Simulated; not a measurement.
# Ge2Sb2Te5 (P-3m1): band gap by G0W0 on PBE, part 2 of 3

How far does one-shot GW move the PBE gap of Ge2Sb2Te5 (P-3m1)?

PBE, then G0W0 on it, plane waves, PAW. Known limits of the many-body steps: finite bands, screening cutoff and k mesh; no spin-orbit coupling in G0W0; band order with spin-orbit coupling not checked; large ε∞ on the G0W0 mesh.

So far. Step 2 (Bands along the symmetry lines): Over mesh and path the gap is 0.254 eV, from k = Γ to k = (0.067, 0.067, 0.000). The least direct gap found is 0.275 eV, at k = Γ.

### Step 3. One-shot GW

G0W0 replaces the xc potential by a self-energy built once from the orbitals of the start. Levels are corrected in the window of bands that the input names, at points of the mesh.

This step: G0W0 on PBE, plane waves, PAW; PAW set soft_1.

input.yaml

```yaml
crystal:
  lattice:
    - [4.2940644248, 0.0, 0.0]
    - [-2.1470322124, 3.7187688774, 0.0]
    - [0.0, 0.0, 17.101346]
  atoms:
    - { symbol: Ge, position: [0.33333333, 0.66666667, 0.897105] }
    - { symbol: Ge, position: [0.66666667, 0.33333333, 0.102895] }
    - { symbol: Sb, position: [0.0, 0.0, 0.679932] }
    - { symbol: Sb, position: [0.0, 0.0, 0.320068] }
    - { symbol: Te, position: [0.0, 0.0, 0.0] }
    - { symbol: Te, position: [0.66666667, 0.33333333, 0.798458] }
    - { symbol: Te, position: [0.33333333, 0.66666667, 0.201542] }
    - { symbol: Te, position: [0.33333333, 0.66666667, 0.580108] }
    - { symbol: Te, position: [0.66666667, 0.33333333, 0.419892] }
kpoints:
  mp_grid: { grid: [6, 6, 2] }
hamiltonian:
  xc: pbe
  pseudopotentials: { kind: paw, paw: { folder: soft_1 } }
scf:
  occupations: { method: fixed }
gw:
  n_empty_bands: 1027
  ecut_chi: 140.0
  qp_bands: [v3, c3]
  qp_kpoints: band_edges
  screening: { model: contour_deformation }
```

Launch:

```
> dft run input.yaml --threads 3 --pin off --max-ram 92160MiB --backend cuda --events-out ev --progress --plain --runs-dir out --devices 1 --max-vram 13GiB
```

Numbers of over 12 decimals in the logs are rounded to 6 here.

The program printed:

```text
GPUs: using 1 of 1 available (devices: 1).
[...]
GPU FFT provider: cuFFT
GPU libraries: cuBLAS 13.8.2, cuFFT 12.4.0, cuSOLVER 12.3.4
Crystal: 9 atoms, lattice volume = 273.085 Å³
Basis set: ecut = 420 eV, 5295 PW (Γ)
Bands: 83, of which v1, the nominal top of the filled ones, is band 69 counted from 1 (68 counted from 0)
Symmetry: 12 space group operations
[...]
k-points: 14 of 72
[...]
GPU buffer pool allocated for 108000 grid points (all kernels)
[...]
SCF iter   1: F=—  HF=-56460.918290 eV  |F-HF|=—  |Δ(HF+E_count)|=         —  Δρ=1.54e-2  dr2=1.06e1  ethr=3.10e-3  ⟨swp⟩=4.9  Hψ=3724  notcnv=0  defer=161
[...]
SCF iter  11: F=-56460.338296 eV  HF=-56460.338296 eV  |F-HF|=1.06e-8  |Δ(HF+E_count)|=   1.42e-7  Δρ=1.45e-6  dr2=1.17e-8  ethr=7.25e-11  ⟨swp⟩=13.1  Hψ=5522  notcnv=0
SCF 1 converged in 11 iterations: F = -56460.338296 eV  dr2 = 1.17e-8
[...]
NSCF: frozen V_eff on 14 k-points
the band table was solved once the SCF had ended and its energy, with any forces and stress, was formed, with the checks that follow a solve (4944 applications of the Hamiltonian). They found nothing against the state; the energy, forces and stress were not computed again (output.eigenvalues in the input reference)
[...]
G₀W₀ screening: q 1/14
[... further progress lines ...]
SCF converged after 11 iterations
Free energy (F): -56460.338296 eV
[...]
Internal energy: -56460.338296 eV  (E = F + TS)
E sigma→0 (E₀):  -56460.338296 eV
Fermi energy:    9.232359 eV
[...]
--- Band table (eV; the first three rows and the last of 14) ---
  k-point 0: bands = [... 65 lower, 7.9659, 8.0896, 8.4004, 9.2324, 9.5072, 9.5072, 9.5544, 10.1499, ... 10 higher]
  k-point 1: bands = [... 65 lower, 7.8852, 7.8852, 8.5331, 9.0949, 9.7323, 9.7323, 9.8016, 9.8016, ... 10 higher]
  k-point 2: bands = [... 65 lower, 7.9100, 8.1680, 8.5684, 9.0034, 9.7843, 9.8263, 10.3526, 10.4307, ... 10 higher]
  k-point 13: bands = [... 65 lower, 7.5118, 7.8807, 7.8807, 7.9617, 10.7754, 10.7754, 10.9429, 10.9429, ... 10 higher]
--- G₀W₀: contour deformation, 8 samples at zero and on the imaginary axis and 1 off it, 72 q-points, 1027 empty bands' worth ---
  eigenvalues of the whole cell's RPA ε∞ on this k-mesh (on a slab, of 1 + 4πα/V) = 55.0534, 134.0868, 134.0868; static W/v taken at q = 0 is 0.007625
  bands read: the sum over 1096 bands ends inside a degenerate multiplet in 1 slot, whose members it reads at an even weight; the widest, k=0: bands 1096 to 1097 (counted from 1) at 1/2 each
  gw.qp_kpoints: band_edges: 10 of 14 stored k-points solved, in 1 pass; an edge of the gap read off the rows below is read off those points alone
    valence top: of the k-points left out ik 9 came nearest to being solved in a further pass, in band 69 (counted from 1, as in the quasiparticle table): it holds the edge there only if its correction is more favourable than any solved in that band by at least 0.747 eV; those differ by 0.091 eV
    conduction bottom: of the k-points left out ik 4 came nearest to being solved in a further pass, in band 70 (counted from 1, as in the quasiparticle table): it holds the edge there only if its correction is more favourable than any solved in that band by at least 0.582 eV; those differ by 0.047 eV
  `?` marks the rows in doubt; gw_qp.tsv's column doubts and the gw_qp event give each row's grounds
    ik  band        ε_KS         Σx   Σc(E_QP)       V_xc       Z   E_QP_lin       E_QP  E_QP is
     0    67      8.0896   -14.3533    -0.0255   -14.1362  0.7395     7.8379     7.8470  root
     0    68      8.4004   -14.3958     0.1303   -13.9751  0.7384     8.1116     8.1100  root
     0    69      9.2324   -14.2837    -0.2954   -14.2907  0.7433     8.9453     8.9440  root ?
     0    70      9.5072    -9.7389    -2.9662   -12.5174  0.7424     9.3209     9.3195  root
     0    71      9.5072    -9.7389    -2.9662   -12.5174  0.7424     9.3209     9.3195  root
     0    72      9.5544    -9.5551    -3.2277   -12.6261  0.7520     9.3986     9.3976  root
     1    67      7.8852   -15.0685     1.0827   -13.5966  0.7241     7.5005     7.4961  root
     1    68      8.5331   -13.9138    -0.2066   -13.8720  0.7441     8.2741     8.2847  root ?
     1    69      9.0949   -13.8519    -0.4165   -14.0077  0.7442     8.8179     8.8342  root ?
     1    70      9.7323    -9.7412    -3.0576   -12.6099  0.7400     9.5447     9.5434  root
     1    71      9.7323    -9.7412    -3.0576   -12.6099  0.7400     9.5447     9.5434  root
     1    72      9.8016   -10.0557    -3.0552   -12.9351  0.7395     9.6271     9.6258  root
     2    67      8.1680   -15.2831     0.9652   -13.9305  0.7296     7.7849     7.7805  root
     2    68      8.5684   -15.2213     0.4628   -14.4265  0.7364     8.2409     8.2364  root
     2    69      9.0034   -14.5946    -0.0130   -14.3030  0.7419     8.7024     8.6988  root
     2    70      9.7843    -9.9477    -3.2833   -13.0889  0.7463     9.6431     9.6423  root
     2    71      9.8263    -9.7976    -3.1224   -12.7447  0.7389     9.6522     9.6510  root
     2    72     10.3526    -9.6073    -3.5005   -12.9618  0.7344    10.2076    10.2066  root
     3    67      8.3293   -13.8454     0.0953   -13.4497  0.7391     8.0319     8.0289  root
     3    68      8.5833   -14.7496     0.2084   -14.2295  0.7375     8.2753     8.2716  root
     3    69      8.6276   -14.4388     0.2272   -13.8916  0.7372     8.3116     8.3076  root
     3    70      9.9631   -10.2007    -3.0688   -13.0895  0.7370     9.7846     9.7831  root
     3    71     10.1556   -10.7976    -3.2195   -13.8722  0.7409    10.0117    10.0107  root
     3    72     10.2083   -10.0876    -3.3576   -13.2940  0.7375    10.0583    10.0572  root
     5    67      8.0189   -15.2191     1.0286   -13.7993  0.7269     7.6319     7.6276  root
     5    68      8.1550   -15.0060     0.7699   -13.8667  0.7302     7.7901     7.7856  root
     5    69      8.9122   -14.4226    -0.0599   -14.1823  0.7430     8.6151     8.6120  root
     5    70      9.7061    -9.3889    -3.3244   -12.5628  0.7494     9.5567     9.5557  root
     5    71      9.9421    -9.6514    -3.1710   -12.6448  0.7388     9.7659     9.7645  root
     5    72      9.9984    -9.4217    -3.2611   -12.5117  0.7418     9.8286     9.8273  root
     6    67      7.7027   -14.9504     1.1649   -13.3977  0.7192     7.3187     7.3149  root
     6    68      7.9259   -14.1418     0.4825   -13.3221  0.7282     7.5930     7.5887  root
     6    69      8.4073   -14.0068     0.0959   -13.6009  0.7398     8.1009     8.0973  root
     6    70      9.6892    -9.2134    -3.1491   -12.1780  0.7474     9.5060     9.5047  root
     6    71     10.1916    -9.4051    -3.4428   -12.6833  0.7420    10.0282    10.0270  root
     6    72     10.2615    -9.9005    -3.2422   -12.9633  0.7344    10.0835    10.0820  root
     7    67      7.4207   -14.4210     1.0843   -12.9751  0.7132     7.0633     7.0592  root
     7    68      7.9377   -15.1581     1.0573   -13.7060  0.7256     7.5471     7.5429  root
     7    69      8.6754   -14.1613     0.0509   -13.7930  0.7412     8.3621     8.3579  root
     7    70      9.5769    -9.4160    -3.2312   -12.4893  0.7501     9.4200     9.4190  root
     7    71      9.7948    -9.6266    -3.0877   -12.5305  0.7411     9.6124     9.6110  root
     7    72     10.7890    -9.8220    -3.6148   -13.2828  0.7280    10.6362    10.6349  root
     8    67      8.2330   -14.9992     0.7705   -13.8565  0.7314     7.8655     7.8608  root
[...]
11    67      7.9387   -14.6662     0.8027   -13.4966  0.7268     7.5760     7.5719  root
    11    68      8.4359   -14.4362     0.3223   -13.7824  0.7371     8.1087     8.1045  root
    11    69      8.5754   -14.9751     0.4549   -14.1741  0.7375     8.2339     8.2292  root
    11    70      9.9044    -9.7279    -3.2361   -12.8046  0.7428     9.7461     9.7449  root
    11    71     10.1549    -9.8646    -3.2706   -12.9707  0.7403     9.9916     9.9904  root
    11    72     10.1874    -9.5979    -3.3881   -12.8334  0.7384    10.0359    10.0348  root
    12    67      8.4589   -14.9120     0.5452   -14.0145  0.7360     8.1112     8.1066  root
    12    68      8.4589   -14.9120     0.5452   -14.0145  0.7360     8.1112     8.1066  root
    12    69      8.5669   -15.0142     0.4688   -14.1933  0.7379     8.2196     8.2147  root
    12    70      9.9334    -9.4940    -3.3140   -12.6518  0.7428     9.7782     9.7772  root
    12    71      9.9334    -9.4940    -3.3140   -12.6518  0.7428     9.7782     9.7772  root
    12    72     10.1760    -9.5262    -3.3875   -12.7622  0.7392    10.0256    10.0245  root
```

Run time: 5 min. Hardware: 1 × NVIDIA H100 80GB HBM3 (shared by 6 runs) with 3 threads of AMD EPYC 7R13 (Zen 3), shared host; peak memory 5.3 GiB; 8.6 min of CPU time.

Numbers from this step:

```yaml
bands_summed: 1096
rpa_eps_infinity_on_this_mesh_eigenvalues: 55.05, 134.1, 134.1
plane_waves_in_the_screening_matrix: 999
q_points_in_the_mesh: 72
g0w0_gap_over_the_corrected_points: 0.3756 eV
k_of_the_valence_top: 0, 0, 0
k_of_the_conduction_bottom: 0, 0, 0
starting_gap_on_the_mesh: 0.2749 eV
z_at_the_valence_top: 0.7433
z_at_the_conduction_bottom: 0.7424
least_direct_g0w0_gap_over_the_corrected_points: 0.3756 eV
```

Over 10 of 14 irreducible mesh points the G0W0 gap is 0.376 eV, direct, at k = Γ. The PBE gap of this run on the mesh is 0.275 eV. The two states that bound the G0W0 gap lie that far apart at the start, so the correction of the gap is 0.376 − 0.275 = +0.101 eV. The start of this run differs from the step before in occupations. The program marks 3 of the 60 corrected levels as in doubt (Σc rises), among them the valence top.

Labels follow the order of the start: v1 is the top filled band, c1 the lowest empty one; levels that stay degenerate share a row, the window can cut a multiplet, doubted levels are not marked in this list, bands outside the window were not corrected, and the list may be a part of the corrected levels. The levels before and after the correction (eV, zero at the valence-band top of each column):

```
           conduction bottom  valence top
Kohn-Sham               0.27         0.00
     G0W0               0.38         0.00
```

```
             level  occupation  energy (eV)
Kohn-Sham     Γ v3           2       -1.143
Kohn-Sham     Γ v2           2       -0.832
Kohn-Sham     Γ v1           2        0.000
Kohn-Sham  Γ c1-c2           0        0.275
Kohn-Sham     Γ c3           0        0.322
     G0W0     Γ v3           2       -1.097
     G0W0     Γ v2           2       -0.834
     G0W0     Γ v1           2        0.000
     G0W0  Γ c1-c2           0        0.376
     G0W0     Γ c3           0        0.454
```

The parts of the quasiparticle energy for the two states that bound the G0W0 gap, in eV on the run's own scale (QP = start + Σx + Σc − Vxc, with Σc at the quasiparticle energy):

```
             edge  k  band  start       Σx      Σc      Vxc      Z     QP
      valence top  Γ    69  9.232  −14.284  −0.295  −14.291  0.743  8.944
conduction bottom  Γ    70  9.507   −9.739  −2.966  −12.517  0.742  9.319
```

[end of part 2 of 3]

[Paths, hosts, dates, memory and timing lines, banners, echoed tables and standing remarks are left out of the program output.]

[Logs are printed without paths, hosts, clocks, repeated set-up lines and the standing remarks that a program may print on its own settings, such as how far it seeks lower states.]

[Runs of the session that timed out or met a known fault of the program may be left out.]

[Cells called generated may have been cut or substituted from an entry of the Crystallography Open Database or the Materials Project.]

[Hosts, paths, dates, database ids (printed as entryN), source tags and the programs' standing remarks are cut or masked in the printed files.]

[Where an RPA ε∞ is given, it is that of the G0W0 mesh and is not shown converged in it. Names of k-points follow the symmetry that the program found, which can be lower than the space group named. Band edges on a path are those of the sampled points; other points can move an edge, and change direct to indirect where valleys lie close.]

[Hybrid gaps are those of their k-mesh and are not shown converged in it.]
